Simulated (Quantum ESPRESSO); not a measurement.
# SiGe ([001] superlattice of 4 + 4 atomic layers, cell built by hand): band edges, effective masses and transport, part 4 of 8

Wanted: the gap, valleys, effective masses and constant-relaxation-time transport of SiGe ([001] superlattice of 4 + 4 atomic layers, cell built by hand).

Quantum ESPRESSO 7.5; DFT PBEsol, scalar-relativistic, plane waves, GBRV ultrasoft pseudopotentials.

So far, gap on the ground-state mesh (eV): step 2 (a first look on a coarse mesh) 0.418; step 3 (relaxing the structure) 0.257. The relaxed cell has a, b, c = 3.921, 3.919, 11.083 Å (conventional setting).

The structure was built from a prototype and need not be the compound's stable phase.

## (5) Band mesh and path

A mesh of 12×12×6 points at fixed density shows where the extrema lie and feeds the interpolation.

File nscf.in:

```
 &control
  verbosity = 'high'
    calculation='nscf',
    prefix='x',
    outdir='./tmp',
    pseudo_dir='./pseudo',
 /
 &system
  nbnd = 50
    ibrav=0,
    nat=8,
    ntyp=2,
    ecutwfc=45.0,
    ecutrho=270.0,
    occupations='fixed',
 /
 &electrons
  diago_full_acc = .true.
  diago_thr_init = 1.0d-9
    conv_thr=1.0d-12,
    mixing_beta=0.7,
    electron_maxstep=100,
 /
ATOMIC_SPECIES
 Si     28.0850  Si.upf
 Ge     72.6300  Ge.upf
CELL_PARAMETERS angstrom
     3.921081601    0.000000000    0.000000000
     0.000000000    3.918567901    0.000000000
     0.000000000    0.000000000   11.083198521
ATOMIC_POSITIONS crystal
 Si     0.750000000   0.000000000   0.819696602
 Si     0.750000000   0.500000000   0.939731862
 Si     0.250000000   0.500000000   0.060268138
 Si     0.250000000   0.000000000   0.180303398
 Ge     0.750000000   0.000000000   0.304957532
 Ge     0.750000000   0.500000000   0.435214360
 Ge     0.250000000   0.500000000   0.564785640
 Ge     0.250000000   0.000000000   0.695042468
K_POINTS automatic
 12 12 6 0 0 0
```

Launch:

```sh
> OMP_NUM_THREADS=1 mpirun -n 4 pw.x -nk 4 -in nscf.in > nscf.out
```

Log:

```text
[banner, memory and clock lines left out]
Program PWSCF v.7.5

     Atomic positions and unit cell read from directory:
     ./tmp/x.save/

     Message from routine setup:
     using ibrav=0 with symmetry is DISCOURAGED, use correct ibrav instead

     G-vector sticks info

     bravais-lattice index     =            0
     lattice parameter (alat)  =       7.4098  a.u.
     unit-cell volume          =    1149.1983 (a.u.)^3
     number of atoms/cell      =            8
     number of atomic types    =            2
     number of electrons       =        72.00
     number of Kohn-Sham states=           50
     kinetic-energy cutoff     =      45.0000  Ry
     charge density cutoff     =     270.0000  Ry
     Exchange-correlation= SLA  PW   PSX  PSC
                           (   1   4  10   8   0   0   0)

     celldm(1)=   7.409770  celldm(2)=   0.000000  celldm(3)=   0.000000
     celldm(4)=   0.000000  celldm(5)=   0.000000  celldm(6)=   0.000000

     crystal axes: (cart. coord. in units of alat)
               a(1) = (   1.000000   0.000000   0.000000 )
               a(2) = (   0.000000   0.999359   0.000000 )
               a(3) = (   0.000000   0.000000   2.826567 )

     reciprocal axes: (cart. coord. in units 2 pi/alat)
               b(1) = (  1.000000  0.000000  0.000000 )
               b(2) = (  0.000000  1.000641  0.000000 )
               b(3) = (  0.000000  0.000000  0.353786 )

     PseudoPot. # 1 for Si read from file:
     ./pseudo/Si.upf
     Pseudo is Ultrasoft + core correction, Zval =  4.0
     Using radial grid of  899 points,  6 beta functions with:
                l(1) =   0
                l(2) =   0
                l(3) =   1
                l(4) =   1
                l(5) =   2
                l(6) =   2
     Q(r) pseudized with  8 coefficients,  rinner =    0.900   0.900   0.900
                                                       0.900   0.900

     PseudoPot. # 2 for Ge read from file:
     ./pseudo/Ge.upf
     Pseudo is Ultrasoft + core correction, Zval = 14.0
     Using radial grid of  873 points,  6 beta functions with:
                l(1) =   0
                l(2) =   0
                l(3) =   1
                l(4) =   1
                l(5) =   2
                l(6) =   2
     Q(r) pseudized with  8 coefficients,  rinner =    1.400   1.400   1.400
                                                       1.400   1.400

     atomic species   valence    mass     pseudopotential
     Si                4.00    28.08500     Si( 1.00)
     Ge               14.00    72.63000     Ge( 1.00)

      8 Sym. Ops., with inversion, found ( 4 have fractional translation)

   Cartesian axes

     site n.     atom                  positions (alat units)
         1        Si     tau(   1) = (   0.7500000   0.0000000   2.3169271  )
         2        Si     tau(   2) = (   0.7500000   0.4996795   2.6562147  )
         3        Si     tau(   3) = (   0.2500000   0.4996795   0.1703519  )
         4        Si     tau(   4) = (   0.2500000   0.0000000   0.5096396  )
         5        Ge     tau(   5) = (   0.7500000   0.0000000   0.8619828  )
         6        Ge     tau(   6) = (   0.7500000   0.4996795   1.2301624  )
         7        Ge     tau(   7) = (   0.2500000   0.4996795   1.5964043  )
         8        Ge     tau(   8) = (   0.2500000   0.0000000   1.9645839  )

   Crystallographic axes

     site n.     atom                  positions (cryst. coord.)
         1        Si     tau(   1) = (  0.7500000  0.0000000  0.8196966  )
         2        Si     tau(   2) = (  0.7500000  0.5000000  0.9397319  )
         3        Si     tau(   3) = (  0.2500000  0.5000000  0.0602681  )
         4        Si     tau(   4) = (  0.2500000  0.0000000  0.1803034  )
         5        Ge     tau(   5) = (  0.7500000  0.0000000  0.3049575  )
         6        Ge     tau(   6) = (  0.7500000  0.5000000  0.4352144  )
         7        Ge     tau(   7) = (  0.2500000  0.5000000  0.5647856  )
         8        Ge     tau(   8) = (  0.2500000  0.0000000  0.6950425  )

     number of k points=   196
                       cart. coord. in units 2pi/alat
        k(    1) = (   0.0000000   0.0000000   0.0000000), wk =   0.0023148
        k(    2) = (   0.0000000   0.0000000   0.0589644), wk =   0.0046296
        k(    3) = (   0.0000000   0.0000000   0.1179287), wk =   0.0046296
        k(    4) = (   0.0000000   0.0000000  -0.1768931), wk =   0.0023148
        k(    5) = (   0.0000000   0.0833868   0.0000000), wk =   0.0046296
        k(    6) = (   0.0000000   0.0833868   0.0589644), wk =   0.0092593
        [...]

                       cryst. coord.
        k(    1) = (   0.0000000   0.0000000   0.0000000), wk =   0.0023148
        k(    2) = (   0.0000000   0.0000000   0.1666667), wk =   0.0046296
        k(    3) = (   0.0000000   0.0000000   0.3333333), wk =   0.0046296
        k(    4) = (   0.0000000   0.0000000  -0.5000000), wk =   0.0023148
        k(    5) = (   0.0000000   0.0833333   0.0000000), wk =   0.0046296
        k(    6) = (   0.0000000   0.0833333   0.1666667), wk =   0.0092593
        [...]

     Dense  grid:    86217 G-vectors     FFT dimensions: (  40,  40, 120)

     Smooth grid:    46865 G-vectors     FFT dimensions: (  32,  32,  90)

     Dynamical RAM for                 wfc:       4.47 MB

     Dynamical RAM for     wfc (w. buffer):       4.47 MB

     Dynamical RAM for           str. fact:       2.63 MB

     Dynamical RAM for           local pot:       0.00 MB

     Dynamical RAM for          nlocal pot:      12.87 MB

     Dynamical RAM for                qrad:       2.64 MB

     Dynamical RAM for          rho,v,vnew:       8.34 MB

     Dynamical RAM for           G-vectors:       5.29 MB

     Dynamical RAM for          h,s,v(r/c):       0.46 MB

     Dynamical RAM for          <psi|beta>:       0.11 MB

     Dynamical RAM for                 psi:       8.94 MB

     Dynamical RAM for                hpsi:       8.94 MB

     Dynamical RAM for                spsi:       8.94 MB

     Dynamical RAM for      wfcinit/wfcrot:       9.00 MB

     Dynamical RAM for           addusdens:      63.48 MB

     The potential is recalculated from file :
     ./tmp/x.save/charge-density

     Starting wfcs are   52 randomized atomic wfcs

     Band Structure Calculation
     Davidson diagonalization with overlap

     Computing kpt #:     1  of    49 on this pool

     Computing kpt #:     2  of    49 on this pool

     Computing kpt #:     3  of    49 on this pool

     Computing kpt #:     4  of    49 on this pool

     Computing kpt #:     5  of    49 on this pool

     Computing kpt #:     6  of    49 on this pool

     Computing kpt #:     7  of    49 on this pool

     Computing kpt #:     8  of    49 on this pool

     Computing kpt #:     9  of    49 on this pool

     Computing kpt #:    10  of    49 on this pool

     Computing kpt #:    11  of    49 on this pool

     Computing kpt #:    12  of    49 on this pool

     Computing kpt #:    13  of    49 on this pool

     Computing kpt #:    14  of    49 on this pool

     Computing kpt #:    15  of    49 on this pool

     Computing kpt #:    16  of    49 on this pool

[...]
Computing kpt #:    42  of    49 on this pool

     Computing kpt #:    43  of    49 on this pool

     Computing kpt #:    44  of    49 on this pool

     Computing kpt #:    45  of    49 on this pool

     Computing kpt #:    46  of    49 on this pool

     Computing kpt #:    47  of    49 on this pool

     Computing kpt #:    48  of    49 on this pool

     Computing kpt #:    49  of    49 on this pool

     ethr =  1.00E-09,  avg # of iterations = 33.3

     End of band structure calculation

          k = 0.0000 0.0000 0.0000 (  5885 PWs)   bands (ev):

   -17.2608 -17.2524 -17.2297 -17.2150 -17.2010 -17.1611 -17.1163 -17.1135
   -17.0838 -17.0619 -17.0535 -17.0226 -17.0136 -17.0083 -16.9690 -16.9574
   -16.9496 -16.9326 -16.9313 -16.9047  -5.1545  -4.0792  -3.9563  -1.0841
    -0.9995   3.1624   3.2780   4.2602   4.2802   5.2931   5.3241   5.3631
     5.4237   7.3006   7.3491   7.3802   7.7167   7.8297   8.3423   8.5602
     8.8836   9.8325   9.8332   9.9263  10.3209  10.3790  13.0596  13.0954
    13.0965  13.1337

          k = 0.0000 0.0000 0.0590 (  5853 PWs)   bands (ev):

   -17.2608 -17.2524 -17.2297 -17.2150 -17.2010 -17.1611 -17.1163 -17.1135
   -17.0838 -17.0618 -17.0535 -17.0226 -17.0136 -17.0082 -16.9690 -16.9574
   -16.9496 -16.9326 -16.9313 -16.9047  -5.1317  -4.3287  -3.6462  -1.6524
    -0.3946   2.4686   3.9747   4.2818   4.3044   5.0516   5.0661   5.6835
     5.6997   6.9697   7.2158   7.2473   7.6821   7.8411   8.3666   8.6754
     9.1722   9.7925   9.9428  10.0021  10.0056  10.7685  12.3709  12.3791
    13.8294  13.8391

          k = 0.0000 0.0000 0.1179 (  5829 PWs)   bands (ev):

   -17.2608 -17.2524 -17.2297 -17.2150 -17.2010 -17.1611 -17.1163 -17.1135
   -17.0838 -17.0618 -17.0535 -17.0226 -17.0136 -17.0082 -16.9690 -16.9574
   -16.9496 -16.9325 -16.9313 -16.9047  -5.0728  -4.5559  -3.2295  -2.2173
     0.2788   1.7334   4.3370   4.3689   4.7101   4.8246   4.8528   6.0543
[...]
13.9410  14.5588

          k = 0.0000 0.0000-0.1769 (  5804 PWs)   bands (ev):

[...]
6.3214   6.3458   6.6163   6.6808   7.6369   7.7825   8.7849   8.8581
     9.1384   9.5430  10.1950  10.8471  10.8618  10.9771  11.0608  11.1839
    14.1611  14.3345

     [... levels at further points cut ...]
          k =-0.5000-0.5003-0.1769 (  5864 PWs)   bands (ev):

   -17.2628 -17.2628 -17.2175 -17.2175 -17.1245 -17.1245 -17.1153 -17.1153
   -17.0631 -17.0631 -17.0339 -17.0339 -17.0204 -17.0204 -17.0199 -17.0199
   -16.9426 -16.9426 -16.9055 -16.9055  -1.3586  -1.3586  -1.2713  -1.2713
    -0.6878  -0.6878  -0.6231  -0.6231   3.7145   3.7145   3.7205   3.7205
     3.8956   3.8956   3.8982   3.8982   8.9232   8.9232   9.0748   9.0748
     9.3536   9.3536   9.5465   9.5465  14.7811  14.7811  15.0107  15.0107
    15.0642  15.0642

     highest occupied, lowest unoccupied level (ev):     7.3802    7.6369

     XML data file, pseudopotentials, collected wavefunctions
```

Elapsed: 3.1 min, on 4 MPI ranks of Arm Neoverse V1, shared host; peak memory 0.13 GiB.

This step gave:

| Quantity | Value |
| --- | --- |
| gap on the band mesh | 0.2568 eV |

[end of part 4 of 8]

[Launcher and loader lines and one remark on files are left out of these logs.]

[Logs are printed without paths, hosts, clocks, repeated set-up lines and the standing remarks that a program may print on its own settings, such as how far it seeks lower states.]

[Hosts, paths, dates, database ids (printed as entryN), source tags and the programs' standing remarks are cut or masked in the printed files.]
